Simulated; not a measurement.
# Al(111) / 3 layers Ir(111) / Al(111): resistance against film thickness, part 2 of 2

Aim: what a thin film of another metal adds to the resistance, first Al(111) / 3 layers Ir(111) / Al(111).

unnamed code; plane-wave DFT, PBEsol, PAW files; ballistic transport by layer matching (Landauer), zero bias; PAW set soft_1.

So far. Step 2 (With 3 layers): The lead's potential steps by 4.3 meV from period to period, small in itself. The program estimates the junction's conductance to 5.9 % from the k-mesh, 1 % from the leads' distance from neutral and 3.1 % from their steps. Step 3 (With 5 layers, film layers 5): The conductance of the junction is 5.1e14 S/m², 2.9 % under the 5.3e14 S/m² of the last finished run, within the error estimates, leads' steps apart, of 5.9 and 7.8 %.

## Step 4: With 6 layers, film layers 6

The stack now holds 6 film layers; the k-mesh follows the cell, and the energies span -0.27 to 0.27 eV.

System of this step: Al(111) / 6 layers Ir(111) / Al(111). The cell holds 15 atoms: 9 Al and 6 Ir. Its edges and angles: a = 2.862 Å, b = 2.862 Å, c = 32.999 Å, α = 90.0°, β = 90.0°, γ = 120.0°. It derives from Al and Ir. Regions: lead, 9 atoms (9 Al); films, 6 atoms (6 Ir). The structure is stacked along c, and the current runs across the ab planes.

The input, input.yaml:

```yaml
crystal:
  lattice:
    - [2.862347037, 0.0, 0.0]
    - [-1.4311735185, 2.4788652485, 0.0]
    - [0.0, 0.0, 32.9986881524]
  atoms:
    - { symbol: Al, position: [0.0, 0.0, 0.0354119618] }
    - { symbol: Al, position: [0.3333333333, 0.6666666667, 0.1062358854] }
    - { symbol: Al, position: [0.6666666667, 0.3333333333, 0.177059809] }
    - { symbol: Al, position: [0.0, 0.0, 0.2478837327] }
    - { symbol: Ir, position: [0.3333333333, 0.6666666667, 0.3135110851] }
    - { symbol: Ir, position: [0.6666666667, 0.3333333333, 0.3739418663] }
    - { symbol: Ir, position: [0.0, 0.0, 0.4343726476] }
    - { symbol: Ir, position: [0.3333333333, 0.6666666667, 0.4948034288] }
    - { symbol: Ir, position: [0.6666666667, 0.3333333333, 0.5552342101] }
    - { symbol: Ir, position: [0.0, 0.0, 0.6156649913] }
    - { symbol: Al, position: [0.3333333333, 0.6666666667, 0.6812923437] }
    - { symbol: Al, position: [0.6666666667, 0.3333333333, 0.7521162673] }
    - { symbol: Al, position: [0.0, 0.0, 0.822940191] }
    - { symbol: Al, position: [0.3333333333, 0.6666666667, 0.8937641146] }
    - { symbol: Al, position: [0.6666666667, 0.3333333333, 0.9645880382] }
kpoints:
  mp_grid: { grid: [15, 15, 1] }
hamiltonian:
  xc: pbesol
  pseudopotentials: { kind: paw, paw: { folder: soft_1 }, xc_functional: pbe }
scf:
  occupations: { method: fermi_dirac, width: 0.1 }
output:
  transmission:
    leads: [[0, 1]]
    kmesh: [30, 30]
    e_range: [-0.27, 0.27]
    de: 0.036
  write_potential: true
  write_density: true
  volumetric_format: npy
```

The run is started by

```
dft run input.yaml --threads 4 --pin off --max-ram 8192MiB --backend cpu --events-out ev --progress --plain --runs-dir out
```

Numbers of over 12 decimals in the logs are rounded to 6 here.

The log of the run:

```text
[...]
Crystal: 15 atoms, lattice volume = 234.138 Å³
Basis set: ecut = 420 eV, 4623 PW (Γ)
Bands: 80, of which v1, the nominal top of the filled ones, is band 65 counted from 1 (64 counted from 0)
Symmetry: 12 space group operations
[...]
k-points: 27 of 225
[...]
--- Transmission ---
  basis      : 61 plane waves across, 49 finite elements along
  points     : 91, standing for a mesh of 30 x 30
[...]
filled         : 22.3 meV over the level at which it is neutral
    channels       : 1.354444e0 a spin
[...]
slowest decay  : 0.0604 /Å at (0.3000, 0.3000)
  junction   : crystal 0 to crystal 0, -0.70 to 29.96 Å
    transmission   : 4.744318e-1 a spin
[...]
resistance     : 1.2900e-3 Ω µm² beyond half of each lead's own
[key lines of the parts left out:]
SCF converged after 9 iterations
Free energy (F): -75522.721545 eV
Fermi energy:    14.230606 eV
```

It took 39 s on 4 threads of Intel Xeon Platinum 8488C (Sapphire Rapids), shared host; peak memory 1 GiB.

This step gave:

```
free energy                                                                : -75522.7215 eV
energy at zero smearing                                                    : -75522.5492 eV
Fermi energy                                                               : 14.23 eV
step of the lead's potential                                               : 1.3 meV
conductance of the junction                                                : 5.09e14 S/m²
junction conductance per cell                                              : 0.4658 G₀
estimated errors of the junction's conductance                             : 0.3, 0, 6.7, 1.8, 0.5 % (energy step, band edges, k-mesh, leads' steps, distance from neutral)
area resistance that the stack adds (contact term taken off, spin by spin) : 1.290 fΩ m²
```

Per spin. The transmission, zone mean by energy, zero at the Fermi level:

| energy (eV) | transmission, zone mean |
| --- | --- |
| -0.270 | 0.459 |
| -0.234 | 0.471 |
| -0.198 | 0.468 |
| -0.162 | 0.442 |
| -0.126 | 0.469 |
| -0.090 | 0.477 |
| -0.054 | 0.455 |
| -0.018 | 0.452 |
| 0.018 | 0.474 |
| 0.054 | 0.476 |
| 0.090 | 0.484 |
| 0.126 | 0.509 |
| 0.162 | 0.548 |
| 0.198 | 0.546 |
| 0.234 | 0.526 |
| 0.270 | 0.554 |

The conductance of the junction is 5.1e14 S/m², 1.1 % under the 5.1e14 S/m² of the last finished run, within the error estimates, leads' steps apart, of 7.8 and 6.7 %.

## Step 5: With 8 layers, film layers 8

The stack now holds 8 film layers; the k-mesh follows the cell, and the energies span -0.27 to 0.27 eV.

System of this step: Al(111) / 8 layers Ir(111) / Al(111). The cell holds 18 atoms: 10 Al and 8 Ir. Cell: a = 2.862 Å, b = 2.862 Å, c = 39.324 Å, α = 90.0°, β = 90.0°, γ = 120.0°. It derives from Al and Ir. Regions: lead, 10 atoms (10 Al); films, 8 atoms (8 Ir). The structure is stacked along c, and the current runs across the ab planes.

input.yaml, the sections that differ from step 4:

```yaml
crystal:
  lattice:
    - [2.862347037, 0.0, 0.0]
    - [-1.4311735185, 2.4788652485, 0.0]
    - [0.0, 0.0, 39.3240577315]
  atoms:
    - { symbol: Al, position: [0.0, 0.0, 0.0297158623] }
    - { symbol: Al, position: [0.3333333333, 0.6666666667, 0.0891475869] }
    - { symbol: Al, position: [0.6666666667, 0.3333333333, 0.1485793115] }
    - { symbol: Al, position: [0.0, 0.0, 0.2080110361] }
    - { symbol: Ir, position: [0.3333333333, 0.6666666667, 0.2630820705] }
    - { symbol: Ir, position: [0.6666666667, 0.3333333333, 0.3137924148] }
    - { symbol: Ir, position: [0.0, 0.0, 0.364502759] }
    - { symbol: Ir, position: [0.3333333333, 0.6666666667, 0.4152131033] }
    - { symbol: Ir, position: [0.6666666667, 0.3333333333, 0.4659234475] }
    - { symbol: Ir, position: [0.0, 0.0, 0.5166337918] }
    - { symbol: Ir, position: [0.3333333333, 0.6666666667, 0.567344136] }
    - { symbol: Ir, position: [0.6666666667, 0.3333333333, 0.6180544803] }
    - { symbol: Al, position: [0.0, 0.0, 0.6731255147] }
    - { symbol: Al, position: [0.3333333333, 0.6666666667, 0.7325572393] }
    - { symbol: Al, position: [0.6666666667, 0.3333333333, 0.7919889639] }
    - { symbol: Al, position: [0.0, 0.0, 0.8514206885] }
    - { symbol: Al, position: [0.3333333333, 0.6666666667, 0.9108524131] }
    - { symbol: Al, position: [0.6666666667, 0.3333333333, 0.9702841377] }
# kpoints, hamiltonian, scf, output: as in step 4
```

The log of the run:

```text
[...]
Crystal: 18 atoms, lattice volume = 279.019 Å³
Basis set: ecut = 420 eV, 5483 PW (Γ)
Bands: 101, of which v1, the nominal top of the filled ones, is band 83 counted from 1 (82 counted from 0)
Symmetry: 12 space group operations
[...]
k-points: 27 of 225
[...]
--- Transmission ---
  basis      : 61 plane waves across, 58 finite elements along
  points     : 91, standing for a mesh of 30 x 30
[...]
filled         : 19.2 meV over the level at which it is neutral
    channels       : 1.354444e0 a spin
[...]
slowest decay  : 0.0611 /Å at (0.3000, 0.3000)
  junction   : crystal 0 to crystal 0, -1.64 to 35.35 Å
    transmission   : 4.958087e-1 a spin
[...]
resistance     : 1.2536e-3 Ω µm² beyond half of each lead's own
[key lines of the parts left out:]
SCF converged after 9 iterations
Free energy (F): -99647.400348 eV
Fermi energy:    14.990623 eV
```

Wall time 51 s (4 threads); peak memory 1.3 GiB; 3.1 min of CPU time.

This step gave:

```yaml
free_energy: -99647.4003 eV
energy_at_zero_smearing: -99647.1796 eV
fermi_energy: 14.99 eV
step_of_the_lead_s_potential: 3.5 meV
lead_conductance_per_cell: 1.354 G₀
conductance_of_the_junction: 5.18e14 S/m²
junction_conductance_per_cell: 0.4745 G₀
estimated_errors_of_the_junction_s_conductance: 0.2, 0, 7.8, 5.1, 1.7 % (energy step, band edges, k-mesh, leads' steps, distance from neutral)
area_resistance_that_the_stack_adds_contact_term_taken_off_spin_by_spin: 1.254 fΩ m²
```

Per spin. The transmission, zone mean by energy, zero at the Fermi level:

| energy (eV) | transmission, zone mean |
| --- | --- |
| -0.270 | 0.409 |
| -0.234 | 0.408 |
| -0.198 | 0.462 |
| -0.162 | 0.486 |
| -0.126 | 0.451 |
| -0.090 | 0.444 |
| -0.054 | 0.447 |
| -0.018 | 0.465 |
| 0.018 | 0.496 |
| 0.054 | 0.508 |
| 0.090 | 0.488 |
| 0.126 | 0.532 |
| 0.162 | 0.570 |
| 0.198 | 0.592 |
| 0.234 | 0.667 |
| 0.270 | 0.661 |

The conductance of the junction is 5.2e14 S/m², 1.9 % over the 5.1e14 S/m² of the last finished run, within the error estimates, leads' steps apart, of 6.7 and 7.8 %.

## Step 6: With 10 layers, film layers 10

The stack now holds 10 film layers; the k-mesh follows the cell, and the energies span -0.27 to 0.27 eV.

System of this step: Al(111) / 10 layers Ir(111) / Al(111). The cell holds 18 atoms: 8 Al and 10 Ir. Cell: a = 2.862 Å, b = 2.862 Å, c = 38.638 Å, α = 90.0°, β = 90.0°, γ = 120.0°. It derives from Al and Ir. Regions: lead, 8 atoms (8 Al); films, 10 atoms (10 Ir). The structure is stacked along c, and the current runs across the ab planes.

input.yaml, the sections that differ from step 5:

```yaml
crystal:
  lattice:
    - [2.862347037, 0.0, 0.0]
    - [-1.4311735185, 2.4788652485, 0.0]
    - [0.0, 0.0, 38.6381376031]
  atoms:
    - { symbol: Al, position: [0.0, 0.0, 0.0302433905] }
    - { symbol: Al, position: [0.3333333333, 0.6666666667, 0.0907301716] }
    - { symbol: Al, position: [0.6666666667, 0.3333333333, 0.1512169526] }
    - { symbol: Al, position: [0.0, 0.0, 0.2117037337] }
    - { symbol: Ir, position: [0.3333333333, 0.6666666667, 0.2677524118] }
    - { symbol: Ir, position: [0.6666666667, 0.3333333333, 0.3193629869] }
    - { symbol: Ir, position: [0.0, 0.0, 0.3709735621] }
    - { symbol: Ir, position: [0.3333333333, 0.6666666667, 0.4225841373] }
    - { symbol: Ir, position: [0.6666666667, 0.3333333333, 0.4741947124] }
    - { symbol: Ir, position: [0.0, 0.0, 0.5258052876] }
    - { symbol: Ir, position: [0.3333333333, 0.6666666667, 0.5774158627] }
    - { symbol: Ir, position: [0.6666666667, 0.3333333333, 0.6290264379] }
    - { symbol: Ir, position: [0.0, 0.0, 0.6806370131] }
    - { symbol: Ir, position: [0.3333333333, 0.6666666667, 0.7322475882] }
    - { symbol: Al, position: [0.6666666667, 0.3333333333, 0.7882962663] }
    - { symbol: Al, position: [0.0, 0.0, 0.8487830474] }
    - { symbol: Al, position: [0.3333333333, 0.6666666667, 0.9092698284] }
    - { symbol: Al, position: [0.6666666667, 0.3333333333, 0.9697566095] }
# kpoints, hamiltonian, scf, output: as in step 5
```

The log of the run:

```text
[...]
Crystal: 18 atoms, lattice volume = 274.152 Å³
Basis set: ecut = 420 eV, 5361 PW (Γ)
Bands: 117, of which v1, the nominal top of the filled ones, is band 97 counted from 1 (96 counted from 0)
Symmetry: 12 space group operations
[...]
k-points: 27 of 225
[...]
--- Transmission ---
  basis      : 61 plane waves across, 60 finite elements along
  points     : 91, standing for a mesh of 30 x 30
[...]
filled         : 14.8 meV over the level at which it is neutral
    channels       : 1.354444e0 a spin
[...]
slowest decay  : 0.0622 /Å at (0.3000, 0.3000)
  junction   : crystal 0 to crystal 0, 0.70 to 37.00 Å
    transmission   : 4.866157e-1 a spin
[...]
resistance     : 1.2694e-3 Ω µm² beyond half of each lead's own
[key lines of the parts left out:]
SCF converged after 9 iterations
Free energy (F): -122198.435940 eV
Fermi energy:    16.943663 eV
```

Wall time 60 s (4 threads); peak memory 1.4 GiB; 3.6 min of CPU time.

This step gave:

```
free energy                                                                : -122198.4359 eV
energy at zero smearing                                                    : -122198.1882 eV
Fermi energy                                                               : 16.94 eV
step of the lead's potential                                               : 15.1 meV
estimated errors of the lead's conductance                                 : 0, 3.8, 0.3 % (band edges, k-mesh, distance from neutral)
lead conductance per cell                                                  : 1.353 G₀
conductance of the junction                                                : 5.14e14 S/m²
junction conductance per cell                                              : 0.4705 G₀
estimated errors of the junction's conductance                             : 0.2, 0, 9, 25.3, 1.7 % (energy step, band edges, k-mesh, leads' steps, distance from neutral)
area resistance that the stack adds (contact term taken off, spin by spin) : 1.269 fΩ m²
```

Per spin. Transmission, zone mean against energy, zero at the Fermi level:

| energy (eV) | transmission, zone mean |
| --- | --- |
| -0.270 | 0.436 |
| -0.234 | 0.445 |
| -0.198 | 0.458 |
| -0.162 | 0.413 |
| -0.126 | 0.396 |
| -0.090 | 0.417 |
| -0.054 | 0.443 |
| -0.018 | 0.454 |
| 0.018 | 0.487 |
| 0.054 | 0.495 |
| 0.090 | 0.514 |
| 0.126 | 0.497 |
| 0.162 | 0.511 |
| 0.198 | 0.505 |
| 0.234 | 0.561 |
| 0.270 | 0.609 |

The conductance of the junction is 5.1e14 S/m², 0.84 % under the 5.2e14 S/m² of the last finished run, within the error estimates, leads' steps apart, of 7.8 and 9 %. The estimate from the leads' steps, 25 %, is larger still.

## Step 7: Cost and result by level

Times are for 4 threads of Intel Xeon Platinum 8488C (Sapphire Rapids), shared host. Results by setting:

| no. | film layers | area resistance that the stack adds (contact term taken off, spin by spin) (fΩ m²) | conductance of the junction (S/m²) | time | memory (GiB) |
| --- | --- | --- | --- | --- | --- |
| 1 | 3 | 1.211 | 5.30e14 | 67 s | 0.76 |
| 2 | 5 | 1.268 | 5.14e14 | 34 s | 0.98 |
| 3 | 6 | 1.290 | 5.09e14 | 39 s | 1.0 |
| 4 | 8 | 1.254 | 5.18e14 | 51 s | 1.3 |
| 5 | 10 | 1.269 | 5.14e14 | 60 s | 1.4 |

## Step 8: With 5 layers

The same run once more with an input made wrong on purpose.

This step: plane-wave DFT, PBEsol, PAW files; ballistic transport by layer matching (Landauer), zero bias; changed: output.transmission.bias = [0.5], scf.max_iter = 100.

System of this step: Al(111) / 5 layers Ir(111) / Al(111). The cell holds 15 atoms: 10 Al and 5 Ir. Its edges and angles: a = 2.862 Å, b = 2.862 Å, c = 33.342 Å, α = 90.0°, β = 90.0°, γ = 120.0°. It derives from Al and Ir. Regions: lead, 10 atoms (10 Al); films, 5 atoms (5 Ir). The structure is stacked along c, and the current runs across the ab planes.

The input, input.yaml:

```yaml
crystal:
  lattice:
    - [2.862347037, 0.0, 0.0]
    - [-1.4311735185, 2.4788652485, 0.0]
    - [0.0, 0.0, 33.3416482166]
  atoms:
    - { symbol: Al, position: [0.0, 0.0, 0.035047706] }
    - { symbol: Al, position: [0.3333333333, 0.6666666667, 0.105143118] }
    - { symbol: Al, position: [0.6666666667, 0.3333333333, 0.1752385301] }
    - { symbol: Al, position: [0.0, 0.0, 0.2453339421] }
    - { symbol: Ir, position: [0.3333333333, 0.6666666667, 0.3102862361] }
    - { symbol: Ir, position: [0.6666666667, 0.3333333333, 0.370095412] }
    - { symbol: Ir, position: [0.0, 0.0, 0.429904588] }
    - { symbol: Ir, position: [0.3333333333, 0.6666666667, 0.4897137639] }
    - { symbol: Ir, position: [0.6666666667, 0.3333333333, 0.5495229399] }
    - { symbol: Al, position: [0.0, 0.0, 0.6144752339] }
    - { symbol: Al, position: [0.3333333333, 0.6666666667, 0.6845706459] }
    - { symbol: Al, position: [0.6666666667, 0.3333333333, 0.7546660579] }
    - { symbol: Al, position: [0.0, 0.0, 0.8247614699] }
    - { symbol: Al, position: [0.3333333333, 0.6666666667, 0.894856882] }
    - { symbol: Al, position: [0.6666666667, 0.3333333333, 0.964952294] }
kpoints:
  mp_grid: { grid: [15, 15, 1] }
hamiltonian:
  xc: pbesol
  pseudopotentials: { kind: paw, paw: { folder: soft_1 }, xc_functional: pbe }
scf:
  occupations: { method: fermi_dirac, width: 0.1 }
  max_iter: 100
output:
  transmission:
    leads: [[0, 1]]
    kmesh: [30, 30]
    e_range: [-0.27, 0.27]
    de: 0.036
    bias: [0.5]
  write_potential: true
  write_density: true
  volumetric_format: npy
```

The log of the run:

```text
Error: YAML parse error: error: line 36 column 5: unknown field `bias`, expected one of leads, temperature, e_range, de, kmesh, mesh_tolerance, kpoints, reduced_basis
  --> <input>:36:5
   |
34 |     e_range: [-0.27, 0.27]
35 |     de: 0.036
36 |     bias: [0.5]
   |     ^ unknown field `bias`, expected one of leads, temperature, e_range, de, kmesh, mesh_tolerance, kpoints, reduced_basis
37 |   write_potential: true
38 |   write_density: true
   |
```

The job ended after 0.02 s (4 threads; peak memory 0.038 GiB).

The program refused the input before any cycle.

The program's message: “Error: YAML parse error: error: line 36 column 5: unknown field `bias`, expected one of leads, temperature, e_range, de, kmesh, mesh_tolerance, kpoints, reduced_basis”

The change that led to it: output.transmission.bias = [0.5].

## Step 9: What came out

```
area resistance, 3 layers  : 1.21 fΩ m²
area resistance, 5 layers  : 1.27 fΩ m²
area resistance, 6 layers  : 1.29 fΩ m²
area resistance, 8 layers  : 1.25 fΩ m²
area resistance, 10 layers : 1.27 fΩ m²
```

In words: The stack adds 1.2 fΩ m² with 3 layers and 1.3 fΩ m² with 10. From 5 layers on no step exceeds the two runs' error estimates together, as expected where only the two interfaces scatter; half the mean, 0.64 fΩ m², is a rough coherent figure for one interface. Atoms sit on ideal sites and aren't relaxed. Spin-orbit coupling is left out, which matters for Ir. The program's error estimates for the conductances, leads' steps apart, run from 5.9 to 9 %. The program's estimate of the error from the leads' steps alone runs to 25 %, although the steps are small; only longer leads would test it. Ir(111) is stretched by 5.4 % in plane to fit Al(111), at its own atomic volume.

[Logs are printed without paths, hosts, clocks, repeated set-up lines and the standing remarks that a program may print on its own settings, such as how far it seeks lower states.]

[Hosts, paths, dates, database ids (printed as entryN), source tags and the programs' standing remarks are cut or masked in the printed files.]
